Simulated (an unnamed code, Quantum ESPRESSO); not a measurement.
# Gate doping of 1T-CdF2, 1 layer, part 7 of 8

Aim: where the induced charge goes and how the bands change when 1T-CdF2, 1 layer is doped by a gate.

Quantum ESPRESSO 7.5; plane-wave DFT, PBE, GBRV ultrasoft pseudopotentials; geometry by the unnamed code with PAW datasets.

So far. Step 21 (Projected density of states): The atomic orbitals miss 0.2 % of the occupied states; for empty states the projections can miss much more. Step 21 (Projected density of states): On so few k points the sharp peaks and dips of the DOS are largely sampling.

## 22. Ground state, with mixing_mode = plain, mixing_beta = 0.2, electron_maxstep = 60 and diagonalization = rmm-davidson

A sensitivity test on the input.

The input, g1.w0.in:

```
&control
  prefix = 'g1.w0'
  outdir = './out'
  pseudo_dir = './pseudo'
  calculation = 'scf'
  tprnfor = .true.
  tefield = .true.
  dipfield = .true.
  gate = .true.
/
&system
  ibrav = 0
  nat = 3
  ntyp = 2
  ecutwfc = 40
  ecutrho = 200
  occupations = 'smearing'
  smearing = 'fd'
  degauss = 0.004
  edir = 3
  emaxpos = 0.226352
  eopreg = 0.01
  eamp = 0.0
  zgate = 0.238352
  block = .true.
  block_1 = 0.156161
  block_2 = 0.320542
  block_height = 2.0
  tot_charge = 0.0128
  nbnd = 19
/
&electrons
  conv_thr = 1e-07
  mixing_beta = 0.2
  electron_maxstep = 60
  mixing_mode = 'plain'
  diagonalization = 'rmm-davidson'
/
ATOMIC_SPECIES
  F   18.9984  f_pbe_v1.4.uspp.F.UPF
  Cd  112.4140  cd_pbe_v1.uspp.F.UPF
CELL_PARAMETERS angstrom
  3.54880963174863 0.00000000000000 0.00000000000000
  -1.77440481587431 3.07335929428921 0.00000000000000
  0.00000000000000 0.00000000000000 24.33380789530000
ATOMIC_POSITIONS crystal
  F   0.666666666667 0.333333333333 0.459002543664
  Cd  -0.000000000000 -0.000000000000 0.499999418800
  F   0.333333333333 0.666666666667 0.540998037536
K_POINTS automatic
  12 12 1 0 0 0
```

On the command line:

```console
$ OMP_NUM_THREADS=1 mpirun -n 4 pw.x -nk 4 -in g1.w0.in > g1.w0.out
```

The program printed:

```text
[banner, memory and clock lines left out]
Program PWSCF v.7.5 starts
[citation notice left out]

[...]
Message from routine setup:
[...]
bravais-lattice index     =            0
     lattice parameter (alat)  =       6.7063  a.u.
     unit-cell volume          =    1791.0294 (a.u.)^3
     number of atoms/cell      =            3
     number of atomic types    =            2
     number of electrons       =        25.99
     number of Kohn-Sham states=           19
     kinetic-energy cutoff     =      40.0000  Ry
     charge density cutoff     =     200.0000  Ry
     scf convergence threshold =      1.0E-07
     mixing beta               =       0.2000
     number of iterations used =            8  plain     mixing
     Exchange-correlation= SLA  PW   PBE  PBE
                           (   1   4   3   4   0   0   0)

[...]
PseudoPot. # 1 for F  read from file:
     ./pseudo/f_pbe_v1.4.uspp.F.UPF
     Pseudo is Ultrasoft, Zval =  7.0
     Generated by new atomic code, or converted to UPF format
     Using radial grid of  799 points,  4 beta functions with:
                l(1) =   0
                l(2) =   0
                l(3) =   1
                l(4) =   1
     Q(r) pseudized with  8 coefficients,  rinner =    0.950   0.950   0.950

     PseudoPot. # 2 for Cd read from file:
     ./pseudo/cd_pbe_v1.uspp.F.UPF
     Pseudo is Ultrasoft + core correction, Zval = 12.0
     Generated by new atomic code, or converted to UPF format
     Using radial grid of  889 points,  6 beta functions with:
                l(1) =   0
                l(2) =   0
                l(3) =   1
                l(4) =   1
                l(5) =   2
                l(6) =   2
     Q(r) pseudized with  6 coefficients,  rinner =    1.000   1.000   1.000
                                                       1.000   1.000

     atomic species   valence    mass     pseudopotential
     F                 7.00    18.99840     F ( 1.00)
     Cd               12.00   112.41400     Cd( 1.00)

      6 Sym. Ops. (no inversion) found

                                    s                        frac. trans.

      isym =  1     identity

 cryst.   s( 1) = (     1          0          0      )
                  (     0          1          0      )
                  (     0          0          1      )

 cart.    s( 1) = (  1.0000000  0.0000000  0.0000000 )
                  (  0.0000000  1.0000000  0.0000000 )
                  (  0.0000000  0.0000000  1.0000000 )

      isym =  2     120 deg rotation - cryst. axis [0,0,1]

 cryst.   s( 2) = (     0          1          0      )
                  (    -1         -1          0      )
                  (     0          0          1      )

 cart.    s( 2) = ( -0.5000000 -0.8660254  0.0000000 )
                  (  0.8660254 -0.5000000  0.0000000 )
                  (  0.0000000  0.0000000  1.0000000 )

      isym =  3     120 deg rotation - cryst. axis [0,0,-1]

 cryst.   s( 3) = (    -1         -1          0      )
                  (     1          0          0      )
                  (     0          0          1      )

 cart.    s( 3) = ( -0.5000000  0.8660254  0.0000000 )
                  ( -0.8660254 -0.5000000  0.0000000 )
                  (  0.0000000  0.0000000  1.0000000 )

      isym =  4     inv. 180 deg rotation - cart. axis [1,0,0]

 cryst.   s( 4) = (    -1          0          0      )
                  (     1          1          0      )
                  (     0          0          1      )

 cart.    s( 4) = ( -1.0000000  0.0000000  0.0000000 )
                  (  0.0000000  1.0000000  0.0000000 )
                  (  0.0000000  0.0000000  1.0000000 )

      isym =  5     inv. 180 deg rotation - cryst. axis [0,1,0]

 cryst.   s( 5) = (     1          1          0      )
                  (     0         -1          0      )
                  (     0          0          1      )

 cart.    s( 5) = (  0.5000000  0.8660254  0.0000000 )
                  (  0.8660254 -0.5000000  0.0000000 )
                  (  0.0000000  0.0000000  1.0000000 )

      isym =  6     inv. 180 deg rotation - cryst. axis [1,1,0]

 cryst.   s( 6) = (     0         -1          0      )
                  (    -1          0          0      )
                  (     0          0          1      )

 cart.    s( 6) = (  0.5000000 -0.8660254  0.0000000 )
                  ( -0.8660254 -0.5000000  0.0000000 )
                  (  0.0000000  0.0000000  1.0000000 )

[...]
number of k points=    19  Fermi-Dirac smearing, width (Ry)=  0.0040
[...]
Dense  grid:    85215 G-vectors     FFT dimensions: (  32,  32, 216)

     Smooth grid:    61415 G-vectors     FFT dimensions: (  27,  27, 192)

     Adding charged plate to compensate the charge of the system - add_gatefield
     see PRB 89, 245406 (2014), works only for 2D systems perpendicular to z
                                i.e. 3rd lattice vector is (0,0,c)

        prefactor of the potential in [Ha a.u.]:     0.002065
               position of the gate within cell:     0.23835
[...]
Dipole                0.1261 Ry au,          0.3206 Debye
[...]
total energy              =    -211.27242320 Ry
     estimated scf accuracy    <       0.00002929 Ry

     iteration #  7     ecut=    40.00 Ry     beta= 0.20
     RMM-DIIS diagonalization

[...]
------------------
[...]
negative rho (up, down):  2.238E-02 0.000E+00

[...]
Dipole                0.1255 Ry au,          0.3189 Debye
[...]
total energy              =    -211.27242986 Ry
     estimated scf accuracy    <       0.00000215 Ry

     iteration #  8     ecut=    40.00 Ry     beta= 0.20
     RMM-DIIS diagonalization

[...]
------------------
[...]
negative rho (up, down):  2.239E-02 0.000E+00

[...]
Dipole                0.1253 Ry au,          0.3186 Debye
[...]
total energy              =    -211.27243284 Ry
     estimated scf accuracy    <       0.00000066 Ry

     iteration #  9     ecut=    40.00 Ry     beta= 0.20
     RMM-DIIS diagonalization

[...]
------------------
[...]
negative rho (up, down):  2.240E-02 0.000E+00

[...]
Dipole                0.1249 Ry au,          0.3176 Debye
[...]
total energy              =    -211.27243304 Ry
     estimated scf accuracy    <       0.00000045 Ry

     iteration # 10     ecut=    40.00 Ry     beta= 0.20
[...]
[...]
------------------
[...]
negative rho (up, down):  2.242E-02 0.000E+00

[...]
Dipole                0.1252 Ry au,          0.3183 Debye
[...]
total energy              =    -211.27243337 Ry
     estimated scf accuracy    <       0.00000037 Ry

     iteration # 11     ecut=    40.00 Ry     beta= 0.20
     RMM-DIIS diagonalization

[...]
------------------
[...]
negative rho (up, down):  2.249E-02 0.000E+00

[...]
Dipole                0.1254 Ry au,          0.3187 Debye
[...]
End of self-consistent calculation

          k = 0.0000 0.0000 0.0000 (  7665 PWs)   bands (ev):

   -27.0957 -26.6403 -12.3364 -12.3364 -11.9185 -11.3584 -11.3584  -8.4526
    -8.0834  -8.0834  -7.7224  -6.8989  -6.8989  -3.0593   0.4376   1.4745
     1.9268   2.6475   3.5767

     occupation numbers
     1.0000   1.0000   1.0000   1.0000   1.0000   1.0000   1.0000   1.0000
     1.0000   1.0000   1.0000   0.9731   0.9731   0.0000   0.0000   0.0000
     0.0000   0.0000   0.0000

          k = 0.0000 0.0962 0.0000 (  7671 PWs)   bands (ev):

   -27.0818 -26.6461 -12.3046 -12.2962 -11.8912 -11.3810 -11.3683  -8.6090
    -8.1051  -8.0492  -7.6929  -6.9937  -6.9155  -2.8650   0.5749   1.5863
     2.0377   2.7530   3.6732

     occupation numbers
     1.0000   1.0000   1.0000   1.0000   1.0000   1.0000   1.0000   1.0000
     1.0000   1.0000   1.0000   0.9952   0.9800   0.0000   0.0000   0.0000
     0.0000   0.0000   0.0000

[...]
the Fermi energy is    -6.7035 ev

!    total energy              =    -211.27243346 Ry
     estimated scf accuracy    <       0.00000003 Ry
     smearing contrib. (-TS)   =      -0.00029263 Ry
     internal energy E=F+TS    =    -211.27214082 Ry

     The total energy is F=E-TS. E is the sum of the following terms:
     one-electron contribution =   -1358.32686421 Ry
     hartree contribution      =     689.98793983 Ry
     xc contribution           =     -58.15689957 Ry
     ewald contribution        =     514.27376662 Ry
     electric field correction =       0.00011028 Ry
     gate field correction     =       0.94980623 Ry

     convergence has been achieved in  11 iterations

     negative rho (up, down):  2.249E-02 0.000E+00

     Forces acting on atoms (cartesian axes, Ry/au):

     atom    1 type  1   force =     0.00000000    0.00000000    0.00131618
     atom    2 type  2   force =     0.00000000    0.00000000   -0.00293528
     atom    3 type  1   force =     0.00000000    0.00000000    0.00161910
     The non-local contrib.  to forces
     atom    1 type  1   force =     0.00000000   -0.00000000    0.66602393
     atom    2 type  2   force =     0.00000000   -0.00000000    0.00326469
     atom    3 type  1   force =     0.00000000    0.00000000   -0.63665035
     The ionic contribution  to forces
     atom    1 type  1   force =    -0.00000000    0.00000000  -29.79439884
     atom    2 type  2   force =     0.00000000   -0.00000000   -0.00042120
     atom    3 type  1   force =     0.00000000   -0.00000000   29.79482005
     The local contribution  to forces
     atom    1 type  1   force =    -0.00000000    0.00000000   29.15854079
     atom    2 type  2   force =     0.00000000   -0.00000000    0.03833620
     atom    3 type  1   force =     0.00000000   -0.00000000  -29.13333246
     The core correction contribution to forces
     atom    1 type  1   force =     0.00000000    0.00000000    0.00000000
     atom    2 type  2   force =    -0.00000000    0.00000000    0.00033517
     atom    3 type  1   force =     0.00000000    0.00000000    0.00000000
     The Hubbard contrib.    to forces
     atom    1 type  1   force =     0.00000000    0.00000000    0.00000000
     atom    2 type  2   force =     0.00000000    0.00000000    0.00000000
     atom    3 type  1   force =     0.00000000    0.00000000    0.00000000
     The SCF correction term to forces
     atom    1 type  1   force =     0.00000000    0.00000000   -0.00035306
     atom    2 type  2   force =     0.00000000   -0.00000000    0.00031577
     atom    3 type  1   force =    -0.00000000    0.00000000    0.00053780

     Gate contribution to forces:
     atom    1 type  1   force =    -0.00000000    0.00000000   -0.01615109
     atom    2 type  2   force =    -0.00000000    0.00000000   -0.02362420
     atom    3 type  1   force =    -0.00000000    0.00000000   -0.01141038

     Total force =     0.003601     Total SCF correction =     0.000717
     SCF correction compared to forces is large: reduce conv_thr to get better values

[...]
```

The Fermi energy comes to -6.704 eV against -6.707 eV, on pw.x's own zeros, which move with the slab's dipole; no bands were compared.

(Continued in part 8 of 8.)

[Logs are printed without paths, hosts, clocks, repeated set-up lines and the standing remarks that a program may print on its own settings, such as how far it seeks lower states.]

[Hosts, paths, dates, database ids (printed as entryN), source tags and the programs' standing remarks are cut or masked in the printed files.]

[Maps of the electrostatic potential energy from the unnamed code leave out the sawtooth potential of an applied field or a dipole correction, so their vacuum need not be flat; planar profiles and work functions include it.]
